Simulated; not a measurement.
# A bimetallic surface: Pt on Al(100), under the top layer, both faces

Wanted: the photoemission signature of Pt on Al(100), under the top layer, both faces. Spin–orbit coupling is left out of the bands throughout.

Calculated with an electronic-structure code; DFT, PBEsol, plane-wave PAW, default files, scalar-relativistic.

Report form: the programs' logs are mostly left out.

### Step 1. The structure

The cell holds 5 atoms: 5 Al. Cell: a = 2.857 Å, b = 2.857 Å, c = 22.080 Å, α = 90.0°, β = 90.0°, γ = 90.0°. It derives from Al. Vacuum lies along c.

Coordinates:

```cif
data_structure
_symmetry_space_group_name_H-M 'P 1'
_symmetry_Int_Tables_number 1
_cell_length_a 2.8567
_cell_length_b 2.8567
_cell_length_c 22.0800
_cell_angle_alpha 90.000
_cell_angle_beta 90.000
_cell_angle_gamma 90.000
_cell_volume 180.19
loop_
_atom_site_label
_atom_site_type_symbol
_atom_site_fract_x
_atom_site_fract_y
_atom_site_fract_z
_atom_site_occupancy
Al1 Al 0.00000 0.00000 0.68297 1
Al2 Al 0.50000 0.50000 0.59149 1
Al3 Al 0.00000 0.00000 0.50000 1
Al4 Al 0.50000 0.50000 0.40851 1
Al5 Al 0.00000 0.00000 0.31703 1
```

### Step 2. The clean face

The clean face is the reference for what the added atoms change.

input.yaml reads:

```yaml
crystal:
  lattice:
    - [2.856711396, 0.0, 0.0]
    - [0.0, 2.856711396, 0.0]
    - [0.0, 0.0, 22.08]
  atoms:
    - { symbol: Al, position: [0.0, 0.0, 0.682971014] }
    - { symbol: Al, position: [0.5, 0.5, 0.591485507] }
    - { symbol: Al, position: [0.0, 0.0, 0.5] }
    - { symbol: Al, position: [0.5, 0.5, 0.408514493] }
    - { symbol: Al, position: [0.0, 0.0, 0.317028986] }
kpoints:
  mp_grid: { grid: [14, 14, 1] }
scf:
  occupations: { method: fermi_dirac, width: 0.05 }
  n_extra_bands: 12
hamiltonian:
  xc: pbesol
  pseudopotentials: { kind: paw }
output:
  forces: true
  write_potential: true
  volumetric_format: []
  dos:
    projected: true
    de: 0.05
    e_range: [-30, 12]
    method: { smearing: { sigma: 0.1, scheme: gaussian } }
relax:
  f_tol: 0.03
  max_steps: 50
  constraints: [{ sites: [2] }]
```

Run with:

```
> dft run input.yaml --threads 4 --pin off --max-ram 14336MiB --backend cpu --events-out ev --progress --plain --runs-dir out
```

Wall time 2.9 s (4 threads of Arm Neoverse V2, shared host); peak memory 0.47 GiB; 11 s of CPU time.

No atom moved by 0.005 Å in the relaxation.

Numbers from this step:

- free energy: -2621.6301 eV
- energy at zero smearing: -2621.6183 eV
- smearing term TS: 0.02365 eV
- Fermi energy: 1.315 eV
- symmetry operations: 16
- zero of energy: Fermi level
- share of occupied states in no projected shell: 0.0152 of the occupied states in the window
- DOS at the Fermi level: 3.066 states/eV/cell
- work function, upper face: 4.327 eV
- work function, lower face: 4.327 eV

The planar mean, electrostatic potential oscillates, so the rows of the table below give means over windows of 2.06 Å about each position, cut where the curve ends. Its maxima inside the range that stand out by 2 % of the span (Å: eV): 7.9: -2.11, 10.0: -2.02, 12.1: -2.02, 14.1: -2.11. Its minima: 7.1: -5.92, 9.0: -6.08, 11.0: -6.09, 13.1: -6.08, 15.0: -5.92.

From the Fermi level. Table of planar mean, electrostatic potential by z; means over each step:

```
z (Å)  planar mean, electrostatic potential (eV)
 1.03                                       4.33
 3.09                                       4.32
 5.15                                       3.16
 7.21                                      -4.36
 9.27                                      -4.59
11.33                                      -4.60
13.39                                      -4.60
15.45                                      -3.26
17.51                                       4.05
19.57                                       4.33
21.63                                       4.33
```

The spectra weight each projected shell by its atomic cross section (Dirac–Hartree–Slater) and angular factor, for unpolarised light with the analyser at 90° from the beam. Broadening, on top of any smearing of the DOS itself: a Gaussian of 0.1 eV and a Lorentzian of 0.2 eV plus 0.03 times the binding energy (full widths), Fermi edge at 77 K. Each atom is damped by exp[−depth/(λ cos θ)], θ = 0° from the normal, λ from the universal curve. Curves are cut 10 eV under the photon energy, above any shell that the free atom's threshold puts out of reach, or at the lower edge of the window: 11.2 eV at 21.2 eV, 12.5 eV at 40.8 eV, 12.5 eV at 250 eV, 12.5 eV at 1486.7 eV and 12.5 eV at 9251.7 eV. Dipole terms alone, which is rough above 3 keV; no background, satellites or final-state effects.

How the area divides among the shells (%):

```
shell  21.2 eV  40.8 eV  250 eV  1486.7 eV  9251.7 eV
Al 3s     63.9     47.7    52.1       84.2       97.2
Al 3p     36.1     52.3    47.9       15.8        2.8
```

At the Fermi level the DOS is 3.07 states/eV a cell, and on the broadened curves Al 3p holds 74 % of the total there.

### Step 3. Relaxation

System of this step: Al3Pt2. The cell holds 20 atoms: 12 Al and 8 Pt. Its edges and angles: a = 5.713 Å, b = 5.713 Å, c = 22.080 Å, α = 90.0°, β = 90.0°, γ = 90.0°. It derives from Al. How the cell was made: overlayer; added: Pt; how: under the top layer, both faces. Regions: L1, 4 atoms (4 Al); L2, 4 atoms (4 Pt); L3, 4 atoms (4 Al); rest, 8 atoms (4 Pt and 4 Al). Vacuum lies along c.

The cut or typed positions aren't at rest, and spectra shift with geometry, so the relaxation comes first. 4 atoms are held to stand for the bulk.

input.yaml reads:

```yaml
crystal:
  lattice:
    - [5.713422792, 0.0, 0.0]
    - [0.0, 5.713422792, 0.0]
    - [0.0, 0.0, 22.08]
  atoms:
    - { symbol: Al, position: [0.0, 0.0, 0.682971014] }
    - { symbol: Al, position: [0.5, 0.0, 0.682971014] }
    - { symbol: Al, position: [0.0, 0.5, 0.682971014] }
    - { symbol: Al, position: [0.5, 0.5, 0.682971014] }
    - { symbol: Pt, position: [0.25, 0.25, 0.591485507] }
    - { symbol: Pt, position: [0.75, 0.25, 0.591485507] }
    - { symbol: Pt, position: [0.25, 0.75, 0.591485507] }
    - { symbol: Pt, position: [0.75, 0.75, 0.591485507] }
    - { symbol: Al, position: [0.0, 0.0, 0.5] }
    - { symbol: Al, position: [0.5, 0.0, 0.5] }
    - { symbol: Al, position: [0.0, 0.5, 0.5] }
    - { symbol: Al, position: [0.5, 0.5, 0.5] }
    - { symbol: Pt, position: [0.25, 0.25, 0.408514493] }
    - { symbol: Pt, position: [0.75, 0.25, 0.408514493] }
    - { symbol: Pt, position: [0.25, 0.75, 0.408514493] }
    - { symbol: Pt, position: [0.75, 0.75, 0.408514493] }
    - { symbol: Al, position: [0.0, 0.0, 0.317028986] }
    - { symbol: Al, position: [0.5, 0.0, 0.317028986] }
    - { symbol: Al, position: [0.0, 0.5, 0.317028986] }
    - { symbol: Al, position: [0.5, 0.5, 0.317028986] }
kpoints:
  mp_grid: { grid: [6, 6, 1] }
scf:
  occupations: { method: fermi_dirac, width: 0.05 }
  n_extra_bands: 16
hamiltonian:
  xc: pbesol
  pseudopotentials: { kind: paw }
output:
  forces: true
  write_potential: true
  volumetric_format: []
relax:
  f_tol: 0.03
  max_steps: 45
  constraints: [{ sites: [8, 9, 10, 11] }]
```

It took 57 s on 4 threads; peak memory 2 GiB.

The steps of the relaxation:

```
step  energy less that of the first step (eV)  largest force component (eV/Å)
   1                                   0.0000                          0.9133
   2                                  -1.7164                          0.5811
   3                                  -2.7730                          0.2812
   4                                  -2.9810                          0.0686
   5                                  -2.9868                          0.0450
   6                                  -2.9885                          0.0025
```

The run keeps the 64 symmetry operations that it works with, so distortions that break them were not tested.

The atoms that moved most (Å):

```
atom     dx     dy      dz  length
 Al1  0.000  0.000  -0.538   0.538
 Al2  0.000  0.000  -0.538   0.538
 Al3  0.000  0.000  -0.538   0.538
 Al4  0.000  0.000  -0.538   0.538
Al20  0.000  0.000   0.538   0.538
Al19  0.000  0.000   0.538   0.538
Al18  0.000  0.000   0.538   0.538
Al17  0.000  0.000   0.538   0.538
```

Numbers from this step:

```yaml
free_energy: -105373.1025 eV
energy_at_zero_smearing: -105373.0379 eV
smearing_term_ts: 0.1292 eV
fermi_energy: 3.533 eV
symmetry_operations: 64
work_function_upper_face: 4.804 eV
work_function_lower_face: 4.804 eV
```

The relaxation ends 149 meV an atom lower, with a largest force component of 0.0025 eV/Å on the free atoms. For the work function, upper face, step 2 gave 4.33 eV; this run, with 20 atoms, gives 4.80 eV (+11 %).

### Step 4. Layer-resolved bands, DOS and potential

The main run: bands along the zone's path, each state's share in the top and middle regions, the DOS and the planar potential. The cell holds 4 small cells, so the bands are unfolded.

input.yaml reads:

```yaml
crystal:
  lattice:
    - [5.713422792, 0.0, 0.0]
    - [0.0, 5.713422792, 0.0]
    - [0.0, 0.0, 22.08]
  atoms:
    - { symbol: Al, position: [0.0, 0.0, 0.6585953394] }
    - { symbol: Al, position: [0.5, 0.0, 0.6585953394] }
    - { symbol: Al, position: [0.0, 0.5, 0.6585953394] }
    - { symbol: Al, position: [0.5, 0.5, 0.6585953394] }
    - { symbol: Pt, position: [0.25, 0.25, 0.5764134223] }
    - { symbol: Pt, position: [0.75, 0.25, 0.5764134223] }
    - { symbol: Pt, position: [0.25, 0.75, 0.5764134223] }
    - { symbol: Pt, position: [0.75, 0.75, 0.5764134223] }
    - { symbol: Al, position: [0.0, 0.0, 0.5] }
    - { symbol: Al, position: [0.5, 0.0, 0.5] }
    - { symbol: Al, position: [0.0, 0.5, 0.5] }
    - { symbol: Al, position: [0.5, 0.5, 0.5] }
    - { symbol: Pt, position: [0.25, 0.25, 0.4235865777] }
    - { symbol: Pt, position: [0.75, 0.25, 0.4235865777] }
    - { symbol: Pt, position: [0.25, 0.75, 0.4235865777] }
    - { symbol: Pt, position: [0.75, 0.75, 0.4235865777] }
    - { symbol: Al, position: [0.0, 0.0, 0.3414046606] }
    - { symbol: Al, position: [0.5, 0.0, 0.3414046606] }
    - { symbol: Al, position: [0.0, 0.5, 0.3414046606] }
    - { symbol: Al, position: [0.5, 0.5, 0.3414046606] }
kpoints:
  mp_grid: { grid: [8, 8, 1] }
scf:
  occupations: { method: fermi_dirac, width: 0.05 }
  n_extra_bands: 19
hamiltonian:
  xc: pbesol
  pseudopotentials: { kind: paw }
output:
  forces: true
  write_potential: true
  volumetric_format: []
  dos:
    projected:
      site_lists:
        layer_1: [3, 2, 1, 0]
        layer_2: [4, 5, 6, 7]
        layer_3: [8, 9, 10, 11]
        other_layers: [12, 13, 14, 15, 16, 17, 18, 19]
    de: 0.05
    e_range: [-30, 12]
    method: { smearing: { sigma: 0.15, scheme: gaussian } }
  eigenstates:
    kpoints:
      - [0.0, 0.0, 0.0]
      - [-0.07142857, -0.07142857, 0.0]
      - [-0.14285714, -0.14285714, 0.0]
      - [-0.21428571, -0.21428571, 0.0]
      - [-0.28571429, -0.28571429, 0.0]
      - [-0.35714286, -0.35714286, 0.0]
      # [... 24 more points ...]
      - [0.0, -0.2, 0.0]
      - [0.0, -0.1, 0.0]
    e_range: [-8.0, 4.0]
    unfold:
      supercell_matrix: [[2, 0, 0], [0, 2, 0], [0, 0, 1]]
      layers:
        axis: 3
        edges: [0.160246, 0.442689, 0.442789, 0.557209, 0.557309, 0.839753]
```

It took 64 s on 4 threads; peak memory 2.8 GiB.

This step gave:

| Property | Result |
| --- | --- |
| free energy | -105373.1030 eV |
| energy at zero smearing | -105373.0370 eV |
| smearing term TS | 0.1319 eV |
| Fermi energy | 3.554 eV |
| share of occupied states in no projected shell | 0.0129 of the occupied states in the window |
| DOS at the Fermi level | 15.45 states/eV/cell |
| work function, upper face | 4.776 eV |
| work function, lower face | 4.776 eV |

A(k,E), total over k along the path and E. Zero: Fermi level.

Values in eV⁻¹, 12 rows by 16 columns, each cell a mean:
```
4.4 2.9 2.0 1.5 0.6 0.0 0.0 0.1 0.7 1.3 1.2 0.9 0.3 0.3 2.1 4.4
1.7 1.1 1.5 1.3 0.6 0.0 0.0 0.0 0.6 0.5 0.8 0.4 0.8 1.0 1.0 1.7
1.5 1.6 1.3 0.8 0.5 0.2 0.0 0.1 1.0 1.0 0.1 0.7 0.3 0.9 1.3 1.6
1.3 1.6 0.8 0.5 0.4 0.9 0.6 0.9 0.3 1.1 1.2 1.0 2.1 2.2 1.8 1.2
2.4 1.0 0.9 0.3 0.6 0.6 0.5 0.4 0.9 0.9 2.5 3.0 1.9 1.7 1.9 2.4
1.8 1.2 0.6 0.8 0.8 0.8 1.5 1.1 0.6 1.0 0.4 0.2 0.7 1.1 0.7 1.8
1.1 2.4 1.0 0.8 1.2 2.9 2.9 3.1 2.7 1.2 1.2 1.6 1.4 0.7 1.9 1.1
0.8 1.5 3.5 2.7 3.8 3.7 3.6 3.5 2.5 3.4 4.0 3.3 2.1 2.2 1.8 0.8
0.9 0.3 1.7 3.4 1.5 0.4 0.2 0.3 1.5 2.3 2.0 2.2 2.6 1.8 0.4 0.9
2.2 2.8 2.9 3.1 3.0 0.9 0.3 0.7 2.0 2.1 1.8 1.4 1.8 2.6 2.7 2.2
2.0 2.1 1.5 0.3 1.0 3.1 3.5 3.3 1.9 1.3 1.4 2.5 2.7 2.8 2.2 2.0
1.9 1.8 1.3 1.4 0.9 0.5 0.4 0.4 0.8 1.0 1.7 0.8 1.6 1.4 1.8 1.9
```
Columns: k along the path (Å⁻¹) from 0 to 3.75; rows upwards: E (eV) from -7.7 to 3.7.

A(k,E), top over k along the path and E. Zero: Fermi level.

Values in eV⁻¹, 12 rows by 16 columns, each cell a mean:
```
1.77 1.11 0.68 0.62 0.22 0.00 0.00 0.04 0.29 0.48 0.46 0.41 0.13 0.09 0.72 1.78
0.68 0.42 0.63 0.48 0.21 0.01 0.01 0.01 0.22 0.19 0.27 0.15 0.31 0.37 0.44 0.68
0.52 0.66 0.52 0.33 0.17 0.05 0.01 0.02 0.36 0.39 0.05 0.24 0.11 0.37 0.50 0.54
0.51 0.64 0.30 0.20 0.18 0.29 0.19 0.29 0.11 0.45 0.48 0.41 0.91 0.90 0.70 0.48
1.01 0.40 0.37 0.12 0.28 0.24 0.19 0.16 0.41 0.43 1.13 1.34 0.82 0.72 0.79 1.02
0.65 0.46 0.24 0.33 0.30 0.34 0.65 0.47 0.23 0.38 0.17 0.08 0.28 0.41 0.29 0.66
0.40 0.95 0.38 0.31 0.49 1.21 1.16 1.25 1.10 0.45 0.42 0.56 0.51 0.28 0.71 0.38
0.31 0.57 1.37 1.09 1.45 1.25 1.23 1.19 0.90 1.37 1.56 1.28 0.81 0.83 0.67 0.31
0.24 0.12 0.64 1.33 0.53 0.13 0.06 0.10 0.55 0.86 0.73 0.84 0.97 0.69 0.15 0.24
0.77 0.97 0.96 1.05 1.17 0.37 0.11 0.28 0.79 0.73 0.65 0.51 0.68 0.99 0.94 0.77
0.54 0.63 0.54 0.11 0.40 1.24 1.45 1.34 0.77 0.50 0.54 1.06 1.14 0.98 0.64 0.54
0.76 0.65 0.51 0.61 0.35 0.17 0.16 0.15 0.29 0.37 0.66 0.22 0.35 0.33 0.65 0.76
```
Columns: k along the path (Å⁻¹) from 0 to 3.75; rows upwards: E (eV) from -7.7 to 3.7.

A(k,E), middle over k along the path and E. Zero: Fermi level.

Ten even steps from '_' (0.00 eV⁻¹) to '@' (1.70 eV⁻¹), each cell a mean:
```
--++--::--**==::__::______________::____::__________________..====++--
++==--==++____......________________......++==______________..::--++++
..____....______==__________________::__..______________..::____..__..
======::__::__::__::__________________::______::::::::::..__....__::==
--::__....__--______::______________..--__________________..____::==--
__..::..__::__..______::__________::..__--______________..__..::--____
__..::..--______..______::______::________--::________........--______
==....--__..______..______::--::____________..::::::----::--==::::--==
..::____..__..______..______________..________::::::....__::__..::....
__..::__..____..________..______..________....__________::__....__..__
**::....__::____..::..______..________::::____________::__::____..--**
..--==::____::______..--============::______________::..::____::----..
......==--____::::__::....::--::::--====----------++==::__..::::::....
....::--++++::__::++++##%%@@@@@@##==--==++++==++++--..====--::==::....
________::==**++**++++++--::..::--**==::::::++++++==--..__..==________
..__________--==::--::______________::--::::::::--==--======________..
==++++::::::..::--____________________::====::..__..++----::::--++++==
++++++**++**@@@@##++::______________--==----==--::::..::--::--++==++++
......==++++..__..::==++==--::--====::::--::::::......::..::----......
%%%%%%==::..__________::::------::::....____....::::::::::%%%%##%%%%%%
....::::....::..____________..________________..______..**..::::::....
::::::====______..::::..__________..::::::::----..::**%%**++==--::::::
```
Columns: k along the path (Å⁻¹) from 0 to 3.75; rows upwards: E (eV) from -7.7 to 3.7.

Peaks of A(k,E) at the labelled points: for each region the eleven nearest the zero at most, each over 6 % of that point's highest, less those above the energy where the solved bands run out; weight and spread sum the levels within three half widths or 0.3 eV, so near peaks share levels. Peaks of the spectral function, the first 40 of 92 rows:

```
point  weight on  E (eV)  A (1/eV)  weight near the peak  rms spread of levels (eV)
    M      total   -5.32     8.041                     2                          0
    M      total    -4.7     4.145                     1                          0
    M      total   -3.04     4.016                     1                          0
    M      total   -1.86     7.989                     2                          0
    M      total   -0.76     8.068                     2                      0.006
    M      total   -0.06     8.102                     2                          0
    M      total    1.24     4.145                     1                          0
    M      total       2     5.377                     2                      0.063
    M      total     2.1     5.375                     2                      0.063
    M      total    3.04     12.57                     4                      0.047
    M      total    3.34     5.009                     3                      0.132
    M        top   -6.36     2.087                 0.513                          0
    M        top   -5.32     2.946                 0.736                          0
    M        top    -4.7     1.031                 0.244                          0
    M        top   -3.04     1.469                 0.366                          0
    M        top   -1.86     2.682                  0.67                          0
    M        top   -0.76      3.68                 0.916                      0.006
    M        top   -0.06     3.106                 0.765                          0
    M        top    1.24     1.353                 0.324                          0
    M        top    1.98     2.256                 0.733                       0.06
    M        top    3.04     5.363                 1.738                      0.047
    M        top    3.34     1.678                 1.142                      0.124
    M     middle   -6.36     3.893                 0.971                          0
    M     middle   -5.32     2.138                 0.525                          0
    M     middle    -4.7     2.082                 0.513                          0
    M     middle   -3.04     1.076                 0.267                          0
    M     middle   -1.86     2.622                  0.66                          0
    M     middle   -0.76     0.699                 0.165                      0.006
    M     middle   -0.06     1.884                 0.468                          0
    M     middle    1.24     1.438                 0.353                          0
    M     middle     2.1     2.014                 0.534                      0.037
    M     middle    3.06     1.868                 0.899                      0.155
    M     middle    3.34     1.651                 0.716                      0.139
    Γ      total    -6.7     4.236                     1                          0
    Γ      total    -6.2     8.826                     3                      0.077
    Γ      total   -6.06     5.737                     3                      0.077
    Γ      total   -3.48     8.303                     2                          0
    Γ      total   -3.08     8.326                     2                          0
    Γ      total   -2.42     4.534                     1                          0
    Γ      total   -2.06     7.843                     2                       0.02
```

The DOS has structure finer than the step of the table below, so its rows give means over 0.5 eV, whole bins alone (the curve runs from -13.4 to 3.48 eV). Peaks (eV: height): total -7.53: 15.7, -5.62: 23.8, -4.33: 20.5, -3.33: 31.6; Pt 5d -7.53: 7.02, -5.62: 18.1, -4.33: 16.1, -3.33: 27.0; Al 3p 0.07: 6.66, 0.57: 5.64, 1.07: 5.46, 3.17: 6.07; Al 3s -7.62: 4.38, -5.83: 2.19, -0.33: 2.63, 3.08: 3.31; Pt 6s -9.72: 1.09, -7.53: 0.990, 2.38: 1.03, 3.17: 2.36.

* holds the states left over by the projection beside any projected weight of its own. DOS against E, zero at the Fermi level; means over each step; values in states/eV/cell:

```
E (eV)   total    Pt 5d    Al 3p    Al 3s    Pt 6s   Pt 6p*
 -12.5       0        0        0        0        0        0
 -12.0  0.0137        0  0.00112  0.00520  0.00738   4.2e-5
 -11.5   0.810  0.00171    0.102    0.293    0.411  0.00327
 -11.0    1.27   0.0102    0.275    0.415    0.560  0.00820
 -10.5    1.29   0.0274    0.382    0.386    0.487   0.0118
 -10.0    2.07   0.0746    0.679    0.580    0.719   0.0179
  -9.5    2.77    0.148     1.00    0.727    0.861   0.0284
  -9.0    3.05    0.291     1.16    0.756    0.806   0.0368
  -8.5    3.28    0.538     1.21    0.778    0.715   0.0421
  -8.0    5.96     1.52     1.58     2.08    0.708   0.0789
  -7.5    12.4     5.28     2.69     3.53    0.821    0.125
  -7.0    8.68     4.49     2.07     1.41    0.638   0.0704
  -6.5    11.4     7.14     2.13     1.63    0.436   0.0864
  -6.0    16.8     12.1     2.15     1.88    0.506    0.172
  -5.5    21.3     16.6     2.91     1.09    0.481    0.252
  -5.0    16.9     13.5     2.45    0.230    0.524    0.235
  -4.5    15.7     12.4     2.76    0.177    0.163    0.240
  -4.0    14.3     11.1     2.51    0.250    0.283    0.232
  -3.5    26.8     22.7     2.53    0.658    0.586    0.358
  -3.0    21.3     17.8     2.33    0.677    0.223    0.326
  -2.5    10.9     7.30     2.48    0.637    0.164    0.298
  -2.0    7.50     3.61     2.65    0.794    0.236    0.212
  -1.5    5.78     2.02     2.41    0.802    0.320    0.221
  -1.0    5.35     1.29     2.73    0.782    0.333    0.214
  -0.5    9.21     2.59     4.31     1.57    0.422    0.311
   0.0    13.8     4.51     6.01     2.09    0.745    0.443
   0.5    9.30     2.21     4.95     1.37    0.365    0.416
   1.0    7.67     1.26     4.29     1.47    0.217    0.435
   1.5    6.75    0.836     3.83     1.19    0.247    0.652
   2.0    6.01    0.592     2.91     1.20    0.707    0.599
   2.5    2.97    0.294     1.22    0.329    0.826    0.305
   3.0    10.7     1.09     4.36     2.43     1.76     1.08
```

(Continued in part 2 of 3.)

[Logs are printed without paths, hosts, clocks, repeated set-up lines and the standing remarks that a program may print on its own settings, such as how far it seeks lower states.]

[Hosts, paths, dates, database ids (printed as entryN), source tags and the programs' standing remarks are cut or masked in the printed files.]

[Maps of the electrostatic potential energy from the program leave out the sawtooth potential of an applied field or a dipole correction, so their vacuum need not be flat; work functions include it.]
